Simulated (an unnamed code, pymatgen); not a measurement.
# What does Fe2Co3O2 look like in a diffractometer?

```cif
data_sample
_cell_length_a 4.95262
_cell_length_b 4.95262
_cell_length_c 10.93245
_cell_angle_alpha 90.0000
_cell_angle_beta 90.0000
_cell_angle_gamma 120.0000
_space_group_name_H-M_alt 'R-3m'
_space_group_IT_number 166
loop_
_space_group_symop_operation_xyz
  'x,y,z'
  '-x,-y,-z'
  '-y,x-y,z'
  'y,-x+y,-z'
  '-x+y,-x,z'
  'x-y,x,-z'
  'y,x,-z'
  '-y,-x,z'
  'x-y,-y,-z'
  '-x+y,y,z'
  '-x,-x+y,-z'
  'x,x-y,z'
  'x+333333/1000000,y+666667/1000000,z+666667/1000000'
  '-x+333333/1000000,-y+666667/1000000,-z+666667/1000000'
  '-y+333333/1000000,x-y+666667/1000000,z+666667/1000000'
  'y+333333/1000000,-x+y+666667/1000000,-z+666667/1000000'
  '-x+y+333333/1000000,-x+666667/1000000,z+666667/1000000'
  'x-y+333333/1000000,x+666667/1000000,-z+666667/1000000'
  'y+333333/1000000,x+666667/1000000,-z+666667/1000000'
  '-y+333333/1000000,-x+666667/1000000,z+666667/1000000'
  'x-y+333333/1000000,-y+666667/1000000,-z+666667/1000000'
  '-x+y+333333/1000000,y+666667/1000000,z+666667/1000000'
  '-x+333333/1000000,-x+y+666667/1000000,-z+666667/1000000'
  'x+333333/1000000,x-y+666667/1000000,z+666667/1000000'
  'x+666667/1000000,y+333333/1000000,z+333333/1000000'
  '-x+666667/1000000,-y+333333/1000000,-z+333333/1000000'
  '-y+666667/1000000,x-y+333333/1000000,z+333333/1000000'
  'y+666667/1000000,-x+y+333333/1000000,-z+333333/1000000'
  '-x+y+666667/1000000,-x+333333/1000000,z+333333/1000000'
  'x-y+666667/1000000,x+333333/1000000,-z+333333/1000000'
  'y+666667/1000000,x+333333/1000000,-z+333333/1000000'
  '-y+666667/1000000,-x+333333/1000000,z+333333/1000000'
  'x-y+666667/1000000,-y+333333/1000000,-z+333333/1000000'
  '-x+y+666667/1000000,y+333333/1000000,z+333333/1000000'
  '-x+666667/1000000,-x+y+333333/1000000,-z+333333/1000000'
  'x+666667/1000000,x-y+333333/1000000,z+333333/1000000'
loop_
_atom_site_label
_atom_site_type_symbol
_atom_site_fract_x
_atom_site_fract_y
_atom_site_fract_z
_atom_site_occupancy
  Co1 Co 0.333333 0.166667 0.166667 1
  Fe1 Fe 0.333333 0.666667 0.166667 1
  Fe2 Fe 0.000000 0.000000 0.000000 1
  O1 O 0.333333 0.666667 0.94217 1
```

A made-up structure: cell and coordinates come from a PBEsol relaxation of a made-up starting structure.

Give the powder pattern for neutrons of λ = 1.909 Å, 2θ from 5° to 80° (all lines; isotropic B of 0.33 Å² (Co), 0.26 Å² (Fe) and 0.29 Å² (O)).

| 2θ (°) | d (Å) | I | hkl |
| --- | --- | --- | --- |
| 27.662 | 3.9928 | 0.1 | 101 |
| 30.369 | 3.6441 | 0.4 | 003 |
| 32.863 | 3.3743 | 6.7 | 012 |
| 45.344 | 2.4763 | 100.0 | 110 |
| 48.927 | 2.3049 | 73.7 | 104 |
| 53.945 | 2.1044 | 8.2 | 021 |
| 55.553 | 2.0482 | 11.1 | 113 |
| 57.124 | 1.9964 | 20.3 | 202 |
| 58.681 | 1.9480 | 2.8 | 015 |
| 63.182 | 1.8221 | 9.5 | 006 |
| 68.908 | 1.6872 | 81.9 | 024 |
| 73.058 | 1.6036 | 0.0 | 211 |
| 75.778 | 1.5542 | 3.4 | 122 |
| 77.135 | 1.5310 | 13.7 | 205 |

The strongest lines are 110 at 45.34°, 024 at 68.91° and 104 at 48.93°. These are simulated lines (pymatgen; kinematic powder neutron diffraction, constant wavelength, bound coherent scattering lengths of natural elements, Lorentz factor 1/(sin² θ cos θ), nuclear scattering alone). In this Laue class inequivalent planes fall at the same angle; a line is named by one strong member, which may differ between radiations.

Intensity goes as |F|² × multiplicity × Lorentz factor, with F = Σ b exp(−B s²) × Σ exp 2πi(hx + ky + lz) over the elements, s = sin θ/λ (b in fm):

| hkl | s (Å⁻¹) | Co: b·T × phase sum | Fe: b·T × phase sum | O: b·T × phase sum | abs F | m | L | I |
| --- | --- | --- | --- | --- | --- | --- | --- | --- |
| 110 | 0.202 | 2.46 × (-3.00) | 9.35 × (6.00) | 5.73 × (6.00) | 83.1 | 6 | 7.3 | 100.0 |
| 015 | 0.257 | 2.44 × (3.00) | 9.29 × (0.00) | 5.69 × (-4.31) | 17.2 | 6 | 4.8 | 2.8 |
| 202 | 0.250 | 2.44 × (9.00) | 9.30 × (6.00) | 5.70 × (-5.69) | 45.3 | 6 | 5.0 | 20.3 |

For 110, |F| is 74 % of what all atoms in phase would give; for 015 it is 15 %.

Measured cost of the runs behind these results (Fe2Co3O2), all on 4 threads of Arm Neoverse V2, shared host:

| program | run | level | atoms | k-mesh | cutoff | wall time |
| --- | --- | --- | --- | --- | --- | --- |
| pymatgen | neutron powder pattern | – | – | – | – | 1.1 s |
| unnamed code | cell relaxation | PBEsol, spin-polarised | 7 | 8×8×8 | 420 eV | 3.2 min |

[Logs are printed without paths, hosts, clocks, repeated set-up lines and the standing remarks that a program may print on its own settings, such as how far it seeks lower states.]

[A formula made up here can match a known compound.]
